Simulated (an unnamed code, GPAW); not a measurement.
# A Nb chain with an H atom bridging one bond: transmission at several levels, part 2 of 2

How well does a Nb chain with an H atom bridging one bond conduct at low bias, and how far do basis and functional move the answer?

GPAW 26.7.0 and the unnamed code; GPAW LCAO, PAW setups; Landauer transmission from Green's functions with principal layers (ASE), zero bias.

So far, transmission at the Fermi level (one spin): step 3 (double-zeta polarised basis, PBE, GPAW) 5.46; step 4 (basis szp(dzp), PBE, GPAW) 5.46; step 5 (basis sz(dzp), PBE, GPAW) 5.45; step 6 (LDA) 5.47.

## Step 9: Potential alignment off

Without the shift, lead and junction are matched by their Fermi levels alone.

This step: GPAW LCAO, PAW setups; Landauer transmission from Green's functions with principal layers (ASE), zero bias (GPAW 26.7.0).

Input file run.py:

```python
import json
import numpy as np
from ase import Atoms
from ase.transport.calculators import TransportCalculator
from gpaw import GPAW, FermiDirac
from gpaw.lcao.tools import get_lcao_hamiltonian
from scipy.linalg import eigh

# The junction with lead layers at both ends, along the third cell vector
device = Atoms(
    ['Nb', 'Nb', 'Nb', 'Nb', 'Nb', 'Nb', 'Nb', 'H', 'Nb', 'Nb', 'Nb', 'Nb', 'Nb', 'Nb', 'Nb'],
    positions=[
        [4.50000, 4.50000, 1.17500],
        [4.50000, 4.50000, 3.52500],
        [4.50000, 4.50000, 5.87500],
        [4.50000, 4.50000, 8.22500],
        [4.50000, 4.50000, 10.57500],
        [4.50000, 4.50000, 12.92500],
        [4.50000, 4.50000, 15.27500],
        [5.04772, 4.50000, 16.55000],
        [4.50000, 4.50000, 17.82500],
        [4.50000, 4.50000, 20.17500],
        [4.50000, 4.50000, 22.52500],
        [4.50000, 4.50000, 24.87500],
        [4.50000, 4.50000, 27.22500],
        [4.50000, 4.50000, 29.57500],
        [4.50000, 4.50000, 31.92500]],
    cell=[[9.0, 0.0, 0.0], [0.0, 9.0, 0.0], [0.0, 0.0, 33.1]],
    pbc=True)

# One principal layer of the lead: the first 5 atoms of the device
lead = Atoms(
    ['Nb', 'Nb', 'Nb', 'Nb', 'Nb'],
    positions=[
        [4.50000, 4.50000, 1.17500],
        [4.50000, 4.50000, 3.52500],
        [4.50000, 4.50000, 5.87500],
        [4.50000, 4.50000, 8.22500],
        [4.50000, 4.50000, 10.57500]],
    cell=[[9.0, 0.0, 0.0], [0.0, 9.0, 0.0], [0.0, 0.0, 11.75]],
    pbc=True)

settings = dict(mode='lcao', basis='dzp', xc='PBE', h=0.2,
                occupations=FermiDirac(0.1), maxiter=250,
                mixer=dict(beta=0.1, nmaxold=8, weight=100.0),
                convergence=dict(density=0.0001))
energies = np.arange(-3, 3 + 1e-9, 0.075)
eta = 0.0001
n1, n2 = 1, 1
# k and -k transmit alike, so half of the mesh across the current serves
mesh = [(i, j) for i in range(n1) for j in range(n2) if (i, j) <= (-i % n1, -j % n2)]
weights = np.array([1 if (i, j) == (-i % n1, -j % n2) else 2 for i, j in mesh]) / (n1 * n2)

# [... helper functions left out ...]
fermi_lead = ground_state(lead, (1, 1, 10), 'lead.txt')
fermi_device = ground_state(device, (1, 1, 3), 'device.txt')
# [... loop over the mesh left out, but for ...]
        # Lead and device are aligned by their Fermi levels alone
        shift = 0.0
# [...]
kT = 8.617333e-5 * 200
bias = [0.1, 0.2, 0.5, 1.0, 1.5, 2.0]
# [... integrals and printing left out ...]
```

The run is started by

```console
$ OMP_NUM_THREADS=1 OPENBLAS_NUM_THREADS=2 python run.py
```

What it wrote:

```text
basis functions: device 411, principal layer 145
Fermi level: lead -2.3976 eV, device -2.4033 eV; lead shifted by 0.0000 eV
largest coupling past the next layer 3.08e-07 eV, largest misfit of the first layer 0.038 eV
  E-E_F (eV)   T (one spin)  [channel counts left out]
    -3.000    1.5560e-03
    -2.925    1.0243e-02
    -2.850    3.9550e-02
    -2.775    1.2138e-01
    -2.700    3.2489e-01
    -2.625    7.4642e-01
    -2.550    1.9276e+00
    -2.475    2.0820e+00
    -2.400    2.1295e+00
    -2.325    2.1602e+00
    -2.250    2.1864e+00
    -2.175    2.2106e+00
    -2.100    2.2370e+00
    -2.025    2.2609e+00
    -1.950    2.2833e+00
    -1.875    2.3041e+00
[...]
2.475    1.6337e+00
     2.550    1.6084e+00
     2.625    1.5787e+00
     2.700    1.5436e+00
     2.775    1.5013e+00
     2.850    1.4480e+00
     2.925    1.3744e+00
     3.000    1.2515e+00
conductance at 200 K: 5.4467 G0 a cell; thermopower -0.3193 uV/K
current from the zero-bias T(E) at 0.1 V: 42.188 uA
current from the zero-bias T(E) at 0.2 V: 84.307 uA
current from the zero-bias T(E) at 0.5 V: 209.09 uA
current from the zero-bias T(E) at 1.0 V: 391.54 uA
current from the zero-bias T(E) at 1.5 V: 562.7 uA
current from the zero-bias T(E) at 2.0 V: 733.49 uA
```

Numbers from this step:

```yaml
conductance: 5.447 G₀
largest_coupling_past_the_next_principal_layer: 3.08e-7 eV
largest_misfit_of_the_first_principal_layer: 0.03770 eV
shift_that_aligns_the_lead: 0 eV
transmission_at_the_fermi_level_one_spin: 5.450
```

One spin. The transmission, zone mean by energy, zero at the Fermi level:

```tsv
energy (eV)	transmission, zone mean
-3.0000	0.00156
-2.7750	0.121
-2.4750	2.08
-2.2500	2.19
-2.0250	2.26
-1.7250	2.34
-1.5000	2.37
-1.2750	3.36
-0.9750	3.44
-0.7500	3.45
-0.5250	3.46
-0.2250	5.25
0.0000	5.45
0.2250	5.38
0.3000	5.48
0.5250	5.40
0.7500	5.38
0.9750	5.48
1.2750	5.16
1.5000	4.94
1.7250	2.79
2.0250	1.73
2.2500	1.69
2.4750	1.63
2.7750	1.50
3.0000	1.25
```

Not self-consistent under bias; the bias window is split evenly. Current through one cell, from the zero-bias transmission against bias:

```tsv
bias (V)	current through one cell, from the zero-bias transmission (mA)
0.100	0.0422
0.200	0.0843
0.500	0.209
1.000	0.392
1.500	0.563
2.000	0.733
```

Transmission of the three most open eigenchannels against energy, zero at the Fermi level:

```tsv
energy (eV)	channel 1	channel 2	channel 3
-3.00	0.00155	8.2e-6	0
-2.77	0.121	7.5e-6	2.6e-12
-2.55	0.991	0.888	0.0493
-2.40	0.996	0.982	0.152
-2.17	0.995	0.982	0.234
-1.95	0.996	0.988	0.299
-1.73	0.996	0.987	0.357
-1.57	0.996	0.985	0.388
-1.35	0.994	0.980	0.907
-1.12	0.992	0.973	0.960
-0.90	0.992	0.970	0.967
-0.75	0.992	0.970	0.963
-0.53	0.994	0.975	0.952
-0.30	0.998	0.996	0.964
-0.07	0.998	0.992	0.972
0.00	0.997	0.990	0.974
0.07	0.996	0.986	0.973
0.30	0.993	0.977	0.964
0.53	0.991	0.970	0.943
0.75	0.991	0.973	0.940
0.90	0.991	0.975	0.940
1.12	0.993	0.977	0.939
1.35	0.993	0.974	0.931
1.57	0.997	0.982	0.918
1.73	0.929	0.906	0.497
1.95	0.890	0.860	8.2e-6
2.17	0.871	0.835	8.1e-6
2.40	0.836	0.819	8.0e-6
2.55	0.811	0.797	7.9e-6
2.77	0.802	0.699	7.7e-6
3.00	0.790	0.461	7.4e-6
```

The conductance equals that of the dzp run to 0.2 %.

## Step 10: Broadening 0.001, potential alignment off, SCF mesh 1×1×1

The broadening keeps the Green's functions finite; too large a value absorbs electrons where channels are open and leaks them where none are. Without the shift, lead and junction are matched by their Fermi levels alone. The SCF mesh sets the Fermi level of the repeated cell.

Changes to run.py since step 9:

```diff
@@ -47,3 +47,3 @@
 energies = np.arange(-3, 3 + 1e-9, 0.075)
-eta = 0.0001
+eta = 0.001
 n1, n2 = 1, 1
@@ -55,3 +55,3 @@
 fermi_lead = ground_state(lead, (1, 1, 10), 'lead.txt')
-fermi_device = ground_state(device, (1, 1, 3), 'device.txt')
+fermi_device = ground_state(device, (1, 1, 1), 'device.txt')
 # [... loop over the mesh left out, but for ...]
```

What it wrote:

```text
basis functions: device 411, principal layer 145
Fermi level: lead -2.3976 eV, device -2.3741 eV; lead shifted by 0.0000 eV
largest coupling past the next layer 3.08e-07 eV, largest misfit of the first layer 0.190 eV
  E-E_F (eV)   T (one spin)  [channel counts left out]
    -3.000    2.3702e-02
    -2.925    6.4996e-02
    -2.850    1.8383e-01
    -2.775    5.0459e-01
    -2.700    9.4507e-01
    -2.625    5.4061e-01
    -2.550    1.7194e+00
    -2.475    2.0585e+00
    -2.400    2.1105e+00
    -2.325    2.1836e+00
    -2.250    2.2380e+00
    -2.175    2.2492e+00
    -2.100    2.2485e+00
    -2.025    2.2584e+00
    -1.950    2.2798e+00
    -1.875    2.3041e+00
[...]
2.475    1.6009e+00
     2.550    1.5996e+00
     2.625    1.5900e+00
     2.700    1.5589e+00
     2.775    1.4836e+00
     2.850    1.3344e+00
     2.925    1.1171e+00
     3.000    9.2396e-01
conductance at 200 K: 5.4 G0 a cell; thermopower -0.552 uV/K
current from the zero-bias T(E) at 0.1 V: 41.805 uA
current from the zero-bias T(E) at 0.2 V: 83.451 uA
current from the zero-bias T(E) at 0.5 V: 206.8 uA
current from the zero-bias T(E) at 1.0 V: 388.11 uA
current from the zero-bias T(E) at 1.5 V: 557.22 uA
current from the zero-bias T(E) at 2.0 V: 725.5 uA
```

The run finished with changed settings (eta = 0.001, align = false and scf_mesh = [1, 1, 1]); it serves as a test.

The two runs compared:

```tsv
quantity	this run	sound run	difference
conductance (G₀)	5.4000	5.4517	-0.0517
largest misfit of the first principal layer (eV)	0.18987	0.024094	0.166
shift that aligns the lead (eV)	0	0.012352	-0.0124
transmission at the Fermi level (one spin)	5.4098	5.4559	-0.0461
```

The two runs differ clearly in the largest misfit of the first principal layer: 0.190 eV against 0.0241 eV.

## Step 11: Results

```yaml
conductance: 5.45 G₀
transmission_at_the_fermi_level_mean_of_the_spins: 5.46
thermopower: about 0 (under 1.5 μV/K)
```

What this shows: In the dzp basis the junction conducts 5.45 G₀ at 200 K, with T = 5.46 a spin at the Fermi level; the sz basis reaches that conductance within 10 %. At the Fermi level the three most open eigenchannels pass 1.00, 0.99 and 0.97. Measured against the first run (dzp), the nearest curve is that of dzp-LDA (r.m.s. 0.27) and the farthest that of sz (0.51). The geometry was built from estimated bond lengths and not relaxed, so the numbers describe this model structure. The run had no spin polarisation, so a magnetic state, which chains and small molecules with open shells often have, wasn't tested. An evenly spaced straight chain is an idealisation: free chains tend to dimerise, zigzag or, where a band edge lies near the Fermi level, turn magnetic. The currents use the zero-bias T(E) throughout, which holds only while the bias is small against the distance to the nearest feature. The energy step is wider than the thermal energy, so the conductance and thermopower rest on interpolation of T(E).

[Logs are printed without paths, hosts, clocks, repeated set-up lines and the standing remarks that a program may print on its own settings, such as how far it seeks lower states.]

[Hosts, paths, dates, database ids (printed as entryN), source tags and the programs' standing remarks are cut or masked in the printed files.]
